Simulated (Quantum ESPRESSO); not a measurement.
**MgS (Niningerite): phonons by linear response**

Wanted: phonon bands, density of states and zone-centre response of MgS (Niningerite).

Method: DFT LDA, scalar-relativistic, plane waves, PseudoDojo norm-conserving pseudopotentials, in Quantum ESPRESSO 7.5.

Report form: the programs' logs are mostly left out.

## 1. Set-up

It takes space group Fm-3m (No. 225, cubic). Conventional cell: a = 5.203 Å, b = 5.203 Å, c = 5.203 Å, α = 90.00°, β = 90.00°, γ = 90.00°. Nearest to Mg lie 6 S at 2.60 Å. S has 6 Mg at 2.60 Å nearest. Farther neighbours and most contacts between anions are not listed.

## 2. A probe with smearing

Before anything dear is run, a loose run with smearing shows whether this is a metal and how far the cell is from rest.

Input file probe.in:

```
&control
   calculation = 'scf'
   prefix = 'x'
   outdir = './tmp'
   pseudo_dir = './pseudo'
   tprnfor = .true.
   tstress = .true.
   verbosity = 'high'
/
&system
   ibrav = 0
   nat = 2
   ntyp = 2
   ecutwfc = 92.0
   occupations = 'smearing'
   smearing = 'gaussian'
   degauss = 0.01
/
&electrons
   conv_thr = 1.0d-07
   mixing_beta = 0.7
   electron_maxstep = 100
/
ATOMIC_SPECIES
 Mg     24.3050  Mg.upf
 S      32.0600  S.upf
CELL_PARAMETERS angstrom
    -2.601650000    0.000000000    2.601650000
     0.000000000    2.601650000    2.601650000
    -2.601650000    2.601650000    0.000000000
ATOMIC_POSITIONS crystal
 Mg     0.000000000   0.000000000   0.000000000
 S      0.500000000   0.500000000   0.500000000
K_POINTS automatic
 6 6 6 0 0 0
```

Launch:

```bash
> OMP_NUM_THREADS=1 mpirun -n 4 pw.x -nk 4 -in probe.in > probe.out
```

Run time: 5.7 s. Hardware: 4 MPI ranks of Intel Xeon at 2.70GHz, shared host; 21 s of CPU time.

Read from the output:

- volume per atom: 17.61 Å³
- pressure: -3.138 GPa
- gap on the k-mesh: 2.559 eV

A gap of 2.6 eV opens on this mesh, so the crystal is taken as an insulator; the start stands at -3.1 GPa.

## 3. Relaxation

The relaxation runs at a cutoff a fifth above that of the response, since stress converges more slowly with the basis than frequencies do. Forces and stress are brought to rest with tight thresholds.

Input file relax.in:

```
&control
   calculation = 'vc-relax'
   prefix = 'x'
   outdir = './tmp'
   pseudo_dir = './pseudo'
   tprnfor = .true.
   tstress = .true.
   forc_conv_thr = 2.0d-05
   etot_conv_thr = 1.0d-07
   nstep = 40
/
&system
   ibrav = 0
   nat = 2
   ntyp = 2
   ecutwfc = 110
   occupations = 'fixed'
   nbnd = 10
/
&electrons
   conv_thr = 1.0d-11
   mixing_beta = 0.7
   electron_maxstep = 100
/
&ions
/
&cell
   press_conv_thr = 0.2
/
ATOMIC_SPECIES
 Mg     24.3050  Mg.upf
 S      32.0600  S.upf
CELL_PARAMETERS angstrom
    -2.601650000    0.000000000    2.601650000
     0.000000000    2.601650000    2.601650000
    -2.601650000    2.601650000    0.000000000
ATOMIC_POSITIONS crystal
 Mg     0.000000000   0.000000000   0.000000000
 S      0.500000000   0.500000000   0.500000000
K_POINTS automatic
 8 8 8 0 0 0
```

Launch:

```bash
> OMP_NUM_THREADS=1 mpirun -n 4 pw.x -nk 4 -in relax.in > relax.out
```

Elapsed: 39 s, on 4 MPI ranks.

Step by step:

```tsv
step	energy less that of the first step (eV)	largest force (eV/Å)	pressure (GPa)	volume (Å³)
1	0.0000	0.0000	-3.17	35.22
2	-0.0091	0.0000	-2.00	34.65
3	-0.0147	0.0000	-0.07	33.82
4	-0.0147	0.0000	0.00	33.79
5	-0.0147	0.0000	0.00	33.79
6	-0.0146	0.0000	0.00	33.79
```

```tsv
conventional cell, symmetrised	before	after	change
a (Å)	5.203	5.132	-1.4 %
b (Å)	5.203	5.132	-1.4 %
c (Å)	5.203	5.132	-1.4 %
volume (Å³/atom)	17.61	16.89	-4.1 %
```

The relaxed structure:

```xyz
2
Lattice="-2.5659 0.0000 2.5659 0.0000 2.5659 2.5659 -2.5659 2.5659 0.0000" Properties=species:S:1:pos:R:3 pbc="T T T"
Mg    0.0000    0.0000    0.0000
S    -2.5659    2.5659    2.5659
```

The last row of the table of steps is pw.x's closing run on a basis chosen anew for the final cell, so its energy can jump.

Read from the output:

```
volume per atom   : 16.89 Å³
pressure          : 0.003000 GPa
gap on the k-mesh : 2.648 eV
```

The volume changes by -4.1 % from the cell with which this run began.

## 4. Self-consistent run for the response

Perturbation theory inherits every error of the wavefunctions, so the threshold is set near the limit of the arithmetic. With a gap, occupations are fixed, which also allows the response to an electric field.

Input file scf.in:

```
&control
   calculation = 'scf'
   prefix = 'x'
   outdir = './tmp'
   pseudo_dir = './pseudo'
   tprnfor = .true.
   tstress = .true.
/
&system
   ibrav = 0
   nat = 2
   ntyp = 2
   ecutwfc = 92.0
   occupations = 'fixed'
   nbnd = 10
/
&electrons
   conv_thr = 1.0d-12
   mixing_beta = 0.7
   electron_maxstep = 100
/
ATOMIC_SPECIES
 Mg     24.3050  Mg.upf
 S      32.0600  S.upf
CELL_PARAMETERS angstrom
    -2.565863873    0.000000000    2.565863873
     0.000000000    2.565863873    2.565863873
    -2.565863873    2.565863873    0.000000000
ATOMIC_POSITIONS crystal
 Mg     0.000000000   0.000000000   0.000000000
 S      0.500000000   0.500000000   0.500000000
K_POINTS automatic
 8 8 8 0 0 0
```

Launch:

```bash
> OMP_NUM_THREADS=1 mpirun -n 4 pw.x -nk 4 -in scf.in > scf.out
```

Wall time 14 s (4 MPI ranks).

Read from the output:

- pressure: -0.003000 GPa

The cell stands at -0.0030 GPa, close enough for phonons.

## 5. Linear response on the mesh

Linear response treats each wavevector in the unit cell, with no supercell; the 4×4×4 mesh fixes the range of the force constants to be had.

Input file ph.in:

```
phonons
&inputph
   prefix = 'x'
   outdir = './tmp'
   fildyn = 'x.dyn'
   tr2_ph = 1.0d-18
   epsil = .true.
   ldisp = .true.
   nq1 = 4
   nq2 = 4
   nq3 = 4
/
```

Launch:

```bash
> OMP_NUM_THREADS=1 mpirun -n 4 ph.x -nk 4 -in ph.in > ph.out
```

It took 58 min on 4 MPI ranks.

This step gave:

- miss of the charge sum rule: 0.01237 e
- largest acoustic frequency at the zone centre before the sum rule: 2.71 cm⁻¹
- highest optical zone-centre mode (no LO-TO term): 251.4 cm⁻¹
- lowest optical zone-centre mode: 251.4 cm⁻¹
- mean high-frequency dielectric constant: 5.647
- largest Born charge in size (third of the trace): 2.314 e
- lowest mode on the q mesh (acoustic ones at the zone centre apart): 108.3 cm⁻¹

Frequencies (cm⁻¹) at each irreducible wavevector; negative means imaginary. Frequencies by wavevector:

```tsv
q (fractions)	star	mode 1	mode 2	mode 3	mode 4	mode 5	mode 6
0 0 0	1	2.71	2.71	2.71	251.4	251.4	251.4
0 0 0.25	8	118.3	118.3	197.1	240.2	240.2	394.5
0 0 -0.5	4	185.3	185.3	210	210	299.4	367.6
0 0.25 0.25	6	108.3	108.3	222.3	265.2	265.2	316.1
0 0.25 -0.5	24	153.1	187.8	226.7	251.5	283.2	309.5
0 0.25 -0.25	12	157.5	188.4	206.6	262	281.9	324.2
0 -0.5 -0.5	3	125	125	185	278.3	278.3	314.2
0.25 -0.5 -0.25	6	171.2	171.2	239.7	241.9	297.4	297.4
```

Born charge (rows field, columns displacement), before the sum rule (e), principal values of the symmetric part by kind of site:

```tsv
atom	atoms with these values	low	middle	high	mean
Mg1	1	2.30	2.30	2.30	2.30
S2	1	-2.31	-2.31	-2.31	-2.31
```

In full for S2:

```
-2.31  0.00  0.00
 0.00 -2.31  0.00
 0.00  0.00 -2.31
```

High-frequency dielectric tensor:

```
5.65 0.00 0.00
0.00 5.65 0.00
0.00 0.00 5.65
```

The acoustic modes at Γ come out as far as 2.7 cm⁻¹ from zero, where they should vanish, a small numerical error; the Born charges miss their sum rule by 0.012 e, which is good.

## 6. Force constants in real space

The dynamical matrices of the mesh are Fourier-transformed to force constants in real space, after the long-range dipole part is taken out.

Input file q2r.in:

```
&input
   fildyn = 'x.dyn'
   zasr = 'simple'
   flfrc = 'x.fc'
/
```

Launch:

```bash
> q2r.x < q2r.in > q2r.out
```

Run time: 0.78 s. Hardware: 1 thread.

## 7. Dispersion

From the force constants any wavevector is cheap; points of the mesh come back as solved, but for the sum rule and, in polar crystals, the LO-TO term at Γ; the rest is interpolation.

Input file matdyn.in:

```
&input
   asr = 'simple'
   flfrc = 'x.fc'
   flfrq = 'x.freq'
   flvec = 'x.modes'
   q_in_band_form = .true.
   q_in_cryst_coord = .true.
/
8
  0.0000000   0.0000000   0.0000000  12  ! GAMMA
 -0.0000000   0.5000000   0.5000000  12  ! X
 -0.0000000   0.6250000   0.3750000   1  ! U
 -0.3750000   0.3750000  -0.0000000  12  ! K
  0.0000000   0.0000000   0.0000000  12  ! GAMMA
  0.0000000   0.5000000   0.0000000  12  ! L
 -0.2500000   0.5000000   0.2500000  12  ! W
 -0.0000000   0.5000000   0.5000000   1  ! X
```

Launch:

```bash
> matdyn.x -in matdyn.in > matdyn.out
```

Elapsed: 0.78 s, on 1 thread.

This step gave:

```yaml
lowest_frequency_on_the_path: 0 cm⁻¹
```

Matdyn.x, sum rule simple. The phonon branches at the labelled points (cm⁻¹):

```tsv
point	branch 1	branch 2	branch 3	branch 4	branch 5	branch 6
Γ	0	0	0	251	251	403
halfway	108	108	222	265	265	316
X	125	125	185	278	278	314
halfway	135	155	185	273	284	312
U	158	182	214	256	292	304
jump to K	158	182	214	256	292	304
halfway	133	151	219	220	273	362
Γ	0	0	0	251	251	403
halfway	118	118	197	240	240	394
L	185	185	210	210	299	368
halfway	178	190	222	251	302	303
W	171	171	240	242	297	297
halfway	143	175	184	272	284	309
X	125	125	185	278	278	314
```

All branches are real along the path.

## 8. Density of states

Sums over the zone need many more wavevectors than were solved, so the interpolation is sampled on a dense mesh.

Input file matdyn.in:

```
&input
   asr = 'simple'
   flfrc = 'x.fc'
   dos = .true.
   fldos = 'x.dos'
   nk1 = 15
   nk2 = 15
   nk3 = 15
   deltaE = 1.0
/
```

Launch:

```bash
> matdyn.x -in matdyn.in > matdyn.out
```

Run time: 4.8 s. Hardware: 1 thread.

Numbers from this step:

```yaml
share_of_modes_beyond_3i_cm_minus1_on_the_dense_interpolated_mesh: 0
zero_point_energy_per_atom: 42.82 meV
heat_capacity_at_300_k: 22.41 J/(mol atoms K)
vibrational_entropy_at_300_k: 25.00 J/(mol atoms K)
```

The phonon density of states has structure finer than the step of the table below, so its rows give means over 20 cm⁻¹, whole bins alone (the curve runs from 0 to 404 cm⁻¹). Peaks (cm⁻¹: height): total 170.0: 0.0334, 182.0: 0.0398, 212.0: 0.0388, 256.0: 0.0432, 290.0: 0.0445, 302.0: 0.0414; Mg 170.0: 0.0183, 182.0: 0.0238, 212.0: 0.0239, 256.0: 0.0223, 290.0: 0.0209, 304.0: 0.0121; S 190.0: 0.0171, 220.0: 0.0207, 266.0: 0.0216, 290.0: 0.0237, 300.0: 0.0301.

Tetrahedra. The phonon density of states by wavenumber; means over each step; values in 1/cm⁻¹/cell:

```tsv
wavenumber (cm⁻¹)	total	Mg	S
20	4.3e-5	1.8e-5	2.4e-5
40	3.5e-4	1.5e-4	2.0e-4
60	0.00100	4.3e-4	5.7e-4
80	0.00213	9.2e-4	0.00121
100	0.00428	0.00191	0.00238
120	0.0105	0.00520	0.00532
140	0.0195	0.0103	0.00926
160	0.0259	0.0140	0.0120
180	0.0319	0.0174	0.0145
200	0.0171	0.00940	0.00772
220	0.0345	0.0166	0.0179
240	0.0225	0.0111	0.0114
260	0.0395	0.0197	0.0199
280	0.0306	0.0142	0.0164
300	0.0314	0.0103	0.0211
320	0.00909	0.00508	0.00402
340	0.00677	0.00473	0.00204
360	0.00656	0.00470	0.00186
380	0.00477	0.00308	0.00168
```

Harmonic thermodynamic functions per atom, summed over the density of states scaled to three modes an atom; melting is ignored. Thermodynamic functions:

```tsv
T (K)	F_vib (meV/atom)	S (J/mol-atom/K)	C_V (J/mol-atom/K)
0	42.82	0	0
50	42.73	0.829	2.771
100	41.24	5.386	11.24
200	29.81	16.39	19.77
300	8.15	25	22.41
400	-21.32	31.61	23.47
500	-56.92	36.91	23.98
600	-97.51	41.31	24.27
700	-142.3	45.06	24.45
800	-190.8	48.34	24.56
900	-242.4	51.23	24.64
1000	-296.9	53.83	24.7
```

At 300 K the heat capacity has reached 90 % of the Dulong-Petit value.

## 9. Zone-centre analysis

A rigid shift of the crystal must cost nothing, but grids and finite bases break this; the acoustic sum rule is imposed before the matrix is diagonalised again. With Born charges the intensities follow, and the static dielectric tensor.

Input file dynmat.in:

```
&input
   fildyn = 'x.dyn1'
   asr = 'simple'
   fileig = 'dynmat.eig'
   lperm = .true.
/
```

Launch:

```bash
> dynmat.x -in dynmat.in > dynmat.out
```

The job ended after 0.69 s (1 thread).

This step gave:

```yaml
mean_static_dielectric_constant: 14.52
```

Unit eigenvectors of the mass-weighted matrix after the sum rule; no LO-TO term. The modes at Γ (shares of kinetic energy by element, %):

```tsv
mode	frequency (cm⁻¹)	symmetry	Mg %	S %
1	0.0	acoustic	43	57
2	0.0	acoustic	43	57
3	0.0	acoustic	43	57
4	251.4	T1u	57	43
5	251.4	T1u	57	43
6	251.4	T1u	57	43
```

Displacements in mode 5 (251.4 cm⁻¹), the largest set to 1:
```
Mg1  0.00  0.00  1.00
S2   0.00  0.00 -0.76
```

Degenerate modes summed, no LO-TO term. Lines of the infrared spectrum (strongest = 100):

```tsv
position (cm⁻¹)	lines merged	label	IR intensity, relative
251	3	T1u	100
```

Static dielectric tensor (ions relaxed, fixed cell):

```
14.52  0.00  0.00
 0.00 14.52  0.00
 0.00  0.00 14.52
```

The rule moves no optical mode by more than 0.1 cm⁻¹.

## 10. Sum rules set otherwise: a sum rule for molecules or wires on a crystal

This rule also removes rotations, which suits wires and not a crystal; it is tried to see the harm.

Input file dynmat.in:

```
&input
   fildyn = 'x.dyn1'
   asr = 'one-dim'
   fileig = 'dynmat.eig'
   lperm = .true.
/
```

Launch:

```bash
> dynmat.x -in dynmat.in > dynmat.out
```

Run time: 0.75 s. Hardware: 1 thread.

The run ended normally, but on settings that are not sound.

The fault: a sum rule for molecules or wires on a crystal; 1 optical mode is projected out to zero frequency, as if it were a rotation, and the static dielectric tensor is spoilt.

For a crystal the rule has to be 'simple' or 'crystal'.

Zone-centre frequencies as printed; negative means imaginary. Modes:

```tsv
mode	frequency (cm⁻¹)
1	0
2	0
3	0
4	0
5	251.4
6	251.4
```

## 11. Modes along a direction of q (1 0 0)

A longitudinal polar mode sets up a macroscopic field that stiffens it; the term hangs on the direction from which q goes to zero.

Input file dynmat.in:

```
&input
   fildyn = 'x.dyn1'
   asr = 'simple'
   fileig = 'dynmat.eig'
   q(1) = 1.0
   q(2) = 0.0
   q(3) = 0.0
/
```

Launch:

```bash
> dynmat.x -in dynmat.in > dynmat.out
```

Wall time 0.81 s (1 thread).

This step gave:

| Property | Result |
| --- | --- |
| highest mode moved by the LO-TO term | 403.2 cm⁻¹ |

Zone-centre frequencies as printed; negative means imaginary. Modes:

```tsv
mode	frequency (cm⁻¹)
1	0
2	0
3	0
4	251.4
5	251.4
6	403.2
```

The field moves one mode, from 251 to 403 cm⁻¹; the others stay.

## 12. The dispersion under another sum rule (asr crystal)

The sum rule corrects the force constants themselves, so it can shift branches at any wavevector, low ones most.

Input file matdyn.in:

```
&input
   asr = 'crystal'
   flfrc = 'x.fc'
   flfrq = 'x.freq'
   flvec = 'x.modes'
   q_in_band_form = .true.
   q_in_cryst_coord = .true.
/
8
  0.0000000   0.0000000   0.0000000   8  ! GAMMA
 -0.0000000   0.5000000   0.5000000   8  ! X
 -0.0000000   0.6250000   0.3750000   1  ! U
 -0.3750000   0.3750000  -0.0000000   8  ! K
  0.0000000   0.0000000   0.0000000   8  ! GAMMA
  0.0000000   0.5000000   0.0000000   8  ! L
 -0.2500000   0.5000000   0.2500000   8  ! W
 -0.0000000   0.5000000   0.5000000   1  ! X
```

Launch:

```bash
> matdyn.x -in matdyn.in > matdyn.out
```

Wall time 0.82 s (1 thread).

At the labelled points the branches move by no more than 0.2 cm⁻¹.

[end of part 1 of 2]

[Host names and launcher messages were left out of these logs when they were recorded.]

[Logs are printed without paths, hosts, clocks, repeated set-up lines and the standing remarks that a program may print on its own settings, such as how far it seeks lower states.]

[Hosts, paths, dates, database ids (printed as entryN), source tags and the programs' standing remarks are cut or masked in the printed files.]
